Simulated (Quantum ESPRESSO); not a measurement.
# Zn5Cd3S8 (Cd on 38 % of the Zn sites, one arrangement): spectral function in the small cell's zone, part 4 of 5

How much of the parent's band structure survives the second element in Zn5Cd3S8 (Cd on 38 % of the Zn sites, one arrangement)? Spin–orbit coupling is left out of the bands unless a step names it.

Quantum ESPRESSO 7.5; DFT, LDA, plane waves, ultrasoft GBRV pseudopotentials, scalar-relativistic.

So far, gap on the k-mesh (eV): step 2 (relaxing the atoms) 1.28.

The structure was built from a prototype and need not be the compound's stable phase.

### Step 4. Projected DOS and spectra (continued)

Broadened DOS, unweighted empty DOS against E, zero at the valence-band maximum; read off at these points:

| E (eV) | broadened DOS, unweighted empty DOS (states/eV/cell) |
| --- | --- |
| -0.96 | 0 |
| -0.76 | 0 |
| -0.46 | 0 |
| -0.26 | 0 |
| -0.06 | 0 |
| 0.04 | 0 |
| 0.14 | 0 |
| 0.44 | 3.1e-4 |
| 0.64 | 0.00251 |
| 0.84 | 0.0117 |
| 1.04 | 0.0310 |
| 1.34 | 0.0493 |
| 1.54 | 0.0556 |
| 1.74 | 0.126 |
| 2.04 | 0.421 |
| 2.24 | 0.635 |
| 2.44 | 0.912 |
| 2.64 | 1.45 |
| 2.94 | 2.88 |
| 3.14 | 4.49 |
| 3.34 | 6.53 |
| 3.64 | 8.63 |
| 3.84 | 9.35 |
| 4.04 | 10.4 |
| 4.24 | 11.6 |
| 4.34 | 11.9 |
| 4.54 | 11.1 |
| 4.74 | 8.82 |
| 4.94 | 6.73 |
| 5.14 | 6.83 |
| 5.44 | 9.22 |
| 5.64 | 9.85 |

The spectra weight each projected shell by its atomic cross section (Dirac–Hartree–Slater) and angular factor, for unpolarised light with the analyser at 54.7° from the beam. Broadening, on top of any smearing of the DOS itself: a Gaussian of 0.6 eV and a Lorentzian of 0.05 eV plus 0.03 times the binding energy (full widths). Curves are cut 10 eV under the photon energy, above any shell that the free atom's threshold puts out of reach, or at the lower edge of the window: 10.9 eV at 21.2 eV, 14.6 eV at 60 eV, 14.6 eV at 1486.7 eV, 14.6 eV at 8047.8 eV and 14.6 eV at 9251.7 eV. Dipole terms alone, which is rough above 3 keV; no background, satellites or final-state effects.

How the area divides among the shells (%):

| shell | 21.2 eV | 60 eV | 1486.7 eV | 8047.8 eV | 9251.7 eV |
| --- | --- | --- | --- | --- | --- |
| Cd 4d | 32.3 | 53.3 | 49.1 | 46.0 | 43.5 |
| Cd 5s | 0.0 | 0.1 | 0.5 | 4.2 | 5.0 |
| Zn 4s | 0.1 | 0.1 | 1.0 | 6.1 | 7.0 |
| Zn 3d | 22.3 | 39.0 | 35.2 | 11.0 | 9.6 |
| S 3s | 0.0 | 2.0 | 7.7 | 26.3 | 28.5 |
| S 3p | 44.2 | 5.5 | 5.9 | 4.3 | 4.1 |

### Step 5. Unfolding onto the small cell

The bands are solved at chosen points on the fixed potential, and their plane-wave coefficients give each state's weight in the small cell's zone.

The input, bands.in:

```
&control
  calculation = 'bands'
  prefix = 'pes'
  outdir = './tmp'
  pseudo_dir = './pp'
  verbosity = 'high'
/
&system
  ibrav = 0
  nat = 16
  ntyp = 3
  ecutwfc = 40.0
  ecutrho = 200.0
  occupations = 'smearing'
  nbnd = 110
  smearing = 'fd'
  degauss = 0.00147
/
&electrons
  conv_thr = 9.6e-08
  mixing_beta = 0.5
  electron_maxstep = 120
  diago_full_acc = .true.
/
ATOMIC_SPECIES
Cd 112.4140 cd_lda_v1.uspp.F.UPF
Zn 65.3800 zn_lda_v1.uspp.F.UPF
S 32.0600 s_lda_v1.4.uspp.F.UPF
CELL_PARAMETERS angstrom
 0.000000000 5.566876850 5.566876850
 5.566876850 0.000000000 5.566876850
 5.566876850 5.566876850 0.000000000
ATOMIC_POSITIONS crystal
Cd -0.000127380 -0.002632210 -0.000127380
Cd -0.000127380 -0.002632210 0.502886960
Zn -0.000602240 0.501806710 -0.000602240
Zn 0.000093140 0.500352100 0.499777380
Cd 0.502886960 -0.002632210 -0.000127380
Zn 0.500037790 -0.000113360 0.500037790
Zn 0.499777380 0.500352100 0.000093140
Zn 0.499777380 0.500352100 0.499777380
S 0.118232630 0.145302110 0.118232630
S 0.137963410 0.137586370 0.612225110
S 0.130752520 0.607176620 0.130752520
S 0.130752530 0.607176620 0.631318330
S 0.612225110 0.137586370 0.137963410
S 0.612225110 0.137586370 0.612225110
S 0.631318330 0.607176620 0.130752530
S 0.624814700 0.625555910 0.624814700
K_POINTS crystal
35
 0.00000000 0.00000000 0.00000000 1
 -0.10000000 -0.10000000 -0.10000000 1
 -0.20000000 -0.20000000 -0.20000000 1
 -0.30000000 -0.30000000 -0.30000000 1
 -0.40000000 -0.40000000 -0.40000000 1
 0.50000000 0.50000000 0.50000000 1
 ! [... 27 more points ...]
 0.12500000 0.12500000 0.25000000 1
 0.06250000 0.06250000 0.12500000 1
```

The run is started by

```sh
$ OMP_NUM_THREADS=1 mpirun -n 4 pw.x -nk 4 -in bands.in > bands.out
```

The log of the run:

```text
[banner, memory and clock lines left out]
Program PWSCF v.7.5 starts

          URL

     Atomic positions and unit cell read from directory:
     ./tmp/pes.save/

     Message from routine setup:
     using ibrav=0 with symmetry is DISCOURAGED, use correct ibrav instead

     G-vector sticks info

     bravais-lattice index     =            0
     lattice parameter (alat)  =      14.8773  a.u.
     unit-cell volume          =    2328.4206 (a.u.)^3
     number of atoms/cell      =           16
     number of atomic types    =            3
     number of electrons       =       184.00
     number of Kohn-Sham states=          110
     kinetic-energy cutoff     =      40.0000  Ry
     charge density cutoff     =     200.0000  Ry
     Exchange-correlation=  SLA  PZ   NOGX NOGC
                           (   1   1   0   0   0   0   0)

     celldm(1)=  14.877347  celldm(2)=   0.000000  celldm(3)=   0.000000
     celldm(4)=   0.000000  celldm(5)=   0.000000  celldm(6)=   0.000000

     crystal axes: (cart. coord. in units of alat)
               a(1) = (   0.000000   0.707107   0.707107 )
               a(2) = (   0.707107   0.000000   0.707107 )
               a(3) = (   0.707107   0.707107   0.000000 )

     reciprocal axes: (cart. coord. in units 2 pi/alat)
               b(1) = ( -0.707107  0.707107  0.707107 )
               b(2) = (  0.707107 -0.707107  0.707107 )
               b(3) = (  0.707107  0.707107 -0.707107 )

     PseudoPot. # 1 for Cd read from file:
     ./pp/cd_lda_v1.uspp.F.UPF
     Pseudo is Ultrasoft + core correction, Zval = 12.0
     Generated by new atomic code, or converted to UPF format
     Using radial grid of  889 points,  6 beta functions with:
                l(1) =   0
                l(2) =   0
                l(3) =   1
                l(4) =   1
                l(5) =   2
                l(6) =   2
     Q(r) pseudized with  6 coefficients,  rinner =    1.000   1.000   1.000
                                                       1.000   1.000

     PseudoPot. # 2 for Zn read from file:
     ./pp/zn_lda_v1.uspp.F.UPF
     Pseudo is Ultrasoft, Zval = 20.0
     Generated by new atomic code, or converted to UPF format
     Using radial grid of  943 points,  6 beta functions with:
                l(1) =   0
                l(2) =   0
                l(3) =   1
                l(4) =   1
                l(5) =   2
                l(6) =   2
     Q(r) pseudized with  8 coefficients,  rinner =    1.100   1.100   1.100
                                                       1.100   1.100

     PseudoPot. # 3 for S  read from file:
     ./pp/s_lda_v1.4.uspp.F.UPF
     Pseudo is Ultrasoft + core correction, Zval =  6.0
     Generated by new atomic code, or converted to UPF format
     Using radial grid of  907 points,  6 beta functions with:
                l(1) =   0
                l(2) =   0
                l(3) =   1
                l(4) =   1
                l(5) =   2
                l(6) =   2
     Q(r) pseudized with  8 coefficients,  rinner =    1.300   1.300   1.300
                                                       1.300   1.300

     atomic species   valence    mass     pseudopotential
     Cd               12.00   112.41400     Cd( 1.00)
     Zn               20.00    65.38000     Zn( 1.00)
     S                 6.00    32.06000     S ( 1.00)

      6 Sym. Ops. (no inversion) found ( 4 have fractional translation)

                                    s                        frac. trans.

      isym =  1     identity

 cryst.   s( 1) = (     1          0          0      )
                  (     0          1          0      )
                  (     0          0          1      )

 cart.    s( 1) = (  1.0000000 -0.0000000  0.0000000 )
                  ( -0.0000000  1.0000000  0.0000000 )
                  ( -0.0000000  0.0000000  1.0000000 )

      isym =  2     120 deg rotation - cart. axis [1,-1,1]

 cryst.   s( 2) = (     0          0         -1      )    f =( -0.0000000 )
                  (     0          1         -1      )       ( -0.0000000 )
                  (     1          0         -1      )       ( -0.5000000 )

 cart.    s( 2) = (  0.0000000 -1.0000000  0.0000000 )    f =( -0.3535534 )
                  (  0.0000000  0.0000000 -1.0000000 )       ( -0.3535534 )
                  (  1.0000000  0.0000000 -0.0000000 )       ( -0.0000000 )

      isym =  3     120 deg rotation - cart. axis [-1,1,-1]

 cryst.   s( 3) = (    -1          0          1      )    f =( -0.5000000 )
                  (    -1          1          0      )       (  0.0000000 )
                  (    -1          0          0      )       ( -0.0000000 )

 cart.    s( 3) = (  0.0000000 -0.0000000  1.0000000 )    f =( -0.0000000 )
                  ( -1.0000000 -0.0000000 -0.0000000 )       ( -0.3535534 )
                  ( -0.0000000 -1.0000000 -0.0000000 )       ( -0.3535534 )

      isym =  4     inv. 180 deg rotation - cart. axis [1,1,0]

 cryst.   s( 4) = (     1          0         -1      )    f =( -0.0000000 )
                  (     0          1         -1      )       (  0.0000000 )
                  (     0          0         -1      )       ( -0.5000000 )

 cart.    s( 4) = (  0.0000000 -1.0000000  0.0000000 )    f =( -0.3535534 )
                  ( -1.0000000  0.0000000  0.0000000 )       ( -0.3535534 )
                  ( -0.0000000  0.0000000  1.0000000 )       ( -0.0000000 )

      isym =  5     inv. 180 deg rotation - cart. axis [-1,0,1]

 cryst.   s( 5) = (     0          0          1      )
                  (     0          1          0      )
                  (     1          0          0      )

 cart.    s( 5) = (  0.0000000 -0.0000000  1.0000000 )
                  (  0.0000000  1.0000000 -0.0000000 )
                  (  1.0000000  0.0000000 -0.0000000 )

      isym =  6     inv. 180 deg rotation - cart. axis [0,1,1]

 cryst.   s( 6) = (    -1          0          0      )    f =( -0.5000000 )
                  (    -1          1          0      )       ( -0.0000000 )
                  (    -1          0          1      )       ( -0.0000000 )

 cart.    s( 6) = (  1.0000000 -0.0000000  0.0000000 )    f =( -0.0000000 )
                  ( -0.0000000 -0.0000000 -1.0000000 )       ( -0.3535534 )
                  ( -0.0000000 -1.0000000 -0.0000000 )       ( -0.3535534 )

   Cartesian axes

     site n.     atom                  positions (alat units)
         1        Cd     tau(   1) = (  -0.0019513  -0.0001801  -0.0019513  )
         2        Cd     tau(   2) = (   0.3537335   0.3555047  -0.0019513  )
         3        Zn     tau(   3) = (   0.3544051  -0.0008517   0.3544051  )
         4        Zn     tau(   4) = (   0.7071983   0.3534618   0.3538682  )
[...]
-118.1348-118.1348-118.1348-118.0983-118.0979 -72.7750 -72.7750 -72.7750
   -72.7649 -72.7649 -72.7649 -72.7647 -72.7647 -72.7647 -72.7339 -72.7325
   -72.7325 -72.7304 -72.7304 -72.7290  -6.8131  -6.1061  -6.0565  -6.0565
    -6.0035  -5.8086  -5.8086  -5.7779  -1.6339  -1.6339  -1.5083  -1.4870
    -1.4418  -1.4418  -1.3979  -1.3251  -1.3251  -1.3023  -1.3023  -1.1752
    -1.1752  -1.1456  -1.0231  -0.3324  -0.3324  -0.2927  -0.2611  -0.2611
    -0.1880  -0.1880  -0.1786  -0.1592  -0.1592  -0.1218  -0.0137   0.0206
     0.0206   0.0447   0.0447   0.0531   0.0727   0.0727   0.0937   0.1122
     0.1122   0.1791   0.1791   0.1891   0.8941   0.9613   0.9613   0.9639
     1.3744   1.7538   1.7538   3.8476   3.8476   3.8793   3.8968   3.9264
     3.9264   5.0751   5.0923   5.0923   5.1904   5.1904   5.2848   5.3048
     5.3048   6.0019   6.0784   6.0784   7.3578   8.7816   8.9373   8.9373
     8.9400   9.3204   9.3204   9.3300   9.9133   9.9133  10.1485  12.1787
    12.1787  12.1983  12.7104  12.7104  12.7892  12.7892

          k =-0.0707-0.0707-0.0707 (  9919 PWs)   bands (ev):

  -118.1348-118.1348-118.1348-118.0983-118.0979 -72.7750 -72.7750 -72.7750
   -72.7649 -72.7649 -72.7649 -72.7647 -72.7647 -72.7647 -72.7339 -72.7325
   -72.7325 -72.7304 -72.7304 -72.7290  -6.7971  -6.1140  -6.0616  -6.0522
    -6.0010  -5.8153  -5.8142  -5.7836  -1.6335  -1.6305  -1.5038  -1.4907
    -1.4431  -1.4416  -1.3963  -1.3320  -1.3260  -1.3033  -1.2988  -1.1834
[...]
12.2228  12.2340  12.5881  12.6500  12.7184  12.8086

          k =-0.1414-0.1414-0.1414 (  9931 PWs)   bands (ev):

  -118.1348-118.1348-118.1348-118.0983-118.0979 -72.7750 -72.7750 -72.7750
[...]
12.2453  12.3052  12.3670  12.4218  12.5107  12.8449

          k =-0.2121-0.2121-0.2121 (  9927 PWs)   bands (ev):

  -118.1348-118.1348-118.1348-118.0983-118.0979 -72.7750 -72.7750 -72.7750
[...]
11.9773  12.0750  12.2275  12.5293  12.5505  12.8962

          k =-0.2828-0.2828-0.2828 (  9945 PWs)   bands (ev):

  -118.1348-118.1348-118.1348-118.0983-118.0979 -72.7750 -72.7750 -72.7750
[...]
11.8766  11.8814  12.1438  12.6726  12.6904  12.8707

          k = 0.3536 0.3536 0.3536 (  9906 PWs)   bands (ev):

  -118.1348-118.1348-118.1348-118.0983-118.0979 -72.7750 -72.7750 -72.7750
[...]
11.7309  11.9031  12.1948  12.5825  12.7333  12.7846

          k = 0.2828 0.2828 0.2828 (  9945 PWs)   bands (ev):

  -118.1348-118.1348-118.1348-118.0983-118.0979 -72.7750 -72.7750 -72.7750
[...]
11.8766  11.8814  12.1438  12.6726  12.6904  12.8707

          k = 0.2121 0.2121 0.2121 (  9927 PWs)   bands (ev):

  -118.1348-118.1348-118.1348-118.0983-118.0979 -72.7750 -72.7750 -72.7750
[...]
11.9773  12.0750  12.2275  12.5293  12.5505  12.8962

          k = 0.1414 0.1414 0.1414 (  9931 PWs)   bands (ev):

  -118.1348-118.1348-118.1348-118.0983-118.0979 -72.7750 -72.7750 -72.7750
[...]
12.2453  12.3052  12.3670  12.4218  12.5107  12.8449

          k = 0.0707 0.0707 0.0707 (  9919 PWs)   bands (ev):

  -118.1348-118.1348-118.1348-118.0983-118.0979 -72.7750 -72.7750 -72.7750
[...]
12.2228  12.2340  12.5881  12.6500  12.7184  12.8086

          k = 0.0000 0.1414-0.0000 (  9885 PWs)   bands (ev):

  -118.1348-118.1348-118.1348-118.0983-118.0979 -72.7750 -72.7750 -72.7750
[...]
12.2646  12.2663  12.5815  12.6944  12.7146  12.7837

          k = 0.0000 0.2828-0.0000 (  9897 PWs)   bands (ev):

  -118.1348-118.1348-118.1348-118.0983-118.0979 -72.7750 -72.7750 -72.7750
[...]
12.2632  12.4478  12.4581  12.5611  12.5825  12.6536

          k =-0.0000 0.4243 0.0000 (  9965 PWs)   bands (ev):

  -118.1348-118.1348-118.1348-118.0983-118.0979 -72.7750 -72.7750 -72.7750
[...]
12.0689  12.3005  12.3305  12.4071  12.8894  12.9202

          k = 0.0000 0.5657-0.0000 (  9973 PWs)   bands (ev):

  -118.1348-118.1348-118.1348-118.0983-118.0979 -72.7750 -72.7750 -72.7750
[...]
12.0475  12.2174  12.2618  12.3922  12.8578  13.0976

          k = 0.0000 0.7071 0.0000 (  9922 PWs)   bands (ev):

  -118.1348-118.1348-118.1348-118.0983-118.0979 -72.7750 -72.7750 -72.7750
[...]
12.2178  12.2258  12.2938  12.3547  12.6529  12.8409

          k =-0.0000-0.5657 0.0000 (  9973 PWs)   bands (ev):

  -118.1348-118.1348-118.1348-118.0983-118.0979 -72.7750 -72.7750 -72.7750
[...]
12.0475  12.2174  12.2618  12.3922  12.8578  13.0976

          k = 0.0000-0.4243-0.0000 (  9965 PWs)   bands (ev):

[...]
k =-0.0000-0.2828 0.0000 (  9897 PWs)   bands (ev):

[...]
k =-0.0000-0.1414 0.0000 (  9885 PWs)   bands (ev):

[...]
k = 0.0884 0.0000 0.0884 (  9897 PWs)   bands (ev):

[...]
k = 0.1768 0.0000 0.1768 (  9927 PWs)   bands (ev):

[...]
k = 0.2652 0.0000 0.2652 (  9935 PWs)   bands (ev):

[...]
k = 0.3536 0.0000 0.3536 (  9977 PWs)   bands (ev):

[...]
k =-0.3536-0.3536 0.0000 (  9977 PWs)   bands (ev):

[...]
k = 0.2652 0.2652-0.7071 (  9951 PWs)   bands (ev):

[...]
k = 0.1768 0.1768-0.7071 (  9957 PWs)   bands (ev):

[...]
k = 0.0884 0.0884-0.7071 (  9939 PWs)   bands (ev):

[...]
k = 0.0000 0.0000 0.7071 (  9922 PWs)   bands (ev):

  -118.1348-118.1348-118.1348-118.0983-118.0979 -72.7750 -72.7750 -72.7750
[...]
12.2178  12.2258  12.2938  12.3547  12.6529  12.8409

          k =-0.0884-0.0884 0.7071 (  9939 PWs)   bands (ev):

  -118.1348-118.1348-118.1348-118.0983-118.0979 -72.7750 -72.7750 -72.7750
[...]
12.0327  12.1690  12.2350  12.2829  12.5600  12.6086

          k =-0.1768-0.1768 0.7071 (  9957 PWs)   bands (ev):

  -118.1348-118.1348-118.1348-118.0983-118.0979 -72.7750 -72.7750 -72.7750
[...]
11.6506  11.7875  12.0634  12.2318  12.4973  12.5529

          k =-0.2652-0.2652 0.7071 (  9951 PWs)   bands (ev):

  -118.1348-118.1348-118.1348-118.0983-118.0979 -72.7750 -72.7750 -72.7750
[...]
11.5471  11.6512  11.9743  12.1256  12.7575  12.8281

          k = 0.3536 0.3536 0.0000 (  9977 PWs)   bands (ev):

  -118.1348-118.1348-118.1348-118.0983-118.0979 -72.7750 -72.7750 -72.7750
[...]
11.7045  11.9096  12.0901  12.1669  12.7137  12.7970

          k = 0.2652 0.2652 0.0000 (  9935 PWs)   bands (ev):

  -118.1348-118.1348-118.1348-118.0983-118.0979 -72.7750 -72.7750 -72.7750
[...]
11.9375  12.0687  12.3687  12.4313  12.5350  12.7423

          k = 0.1768 0.1768 0.0000 (  9927 PWs)   bands (ev):

  -118.1348-118.1348-118.1348-118.0983-118.0979 -72.7750 -72.7750 -72.7750
[...]
12.2263  12.3192  12.4014  12.4406  12.6082  12.7002

          k = 0.0884 0.0884 0.0000 (  9897 PWs)   bands (ev):

  -118.1348-118.1348-118.1348-118.0983-118.0979 -72.7750 -72.7750 -72.7750
[...]
-1.1763  -1.1516  -1.0356  -0.3325  -0.3280  -0.2926  -0.2621  -0.2598
    -0.1944  -0.1923  -0.1776  -0.1594  -0.1566  -0.1249  -0.0331   0.0159
     0.0198   0.0395   0.0426   0.0483   0.0665   0.0708   0.0814   0.0884
     0.1087   0.1544   0.1717   0.1958   0.9384   0.9872   1.0537   1.0806
     1.4108   1.7757   1.8043   3.7620   3.8411   3.8741   3.8893   3.9285
     3.9441   4.9428   5.0475   5.0570   5.0945   5.1681   5.2190   5.2739
     5.2811   5.8258   5.9854   6.0488   7.5988   8.8603   8.9850   9.0653
     9.0963   9.3889   9.4074   9.4297   9.9720  10.0011  10.2214  12.1100
    12.2215  12.2553  12.5778  12.6678  12.7013  12.8392

     XML data file, pseudopotentials, collected wavefunctions

                                        0.00s GPU  (     893 calls)
```

The job ended after 9.3 min (4 MPI ranks of Arm Neoverse V1, shared host).

[end of part 4 of 5]

[Logs are printed without paths, hosts, clocks, repeated set-up lines and the standing remarks that a program may print on its own settings, such as how far it seeks lower states.]

[Hosts, paths, dates, database ids (printed as entryN), source tags and the programs' standing remarks are cut or masked in the printed files.]

[Maps of the electrostatic potential energy from the unnamed code leave out the sawtooth potential of an applied field or a dipole correction, so their vacuum need not be flat; work functions include it.]
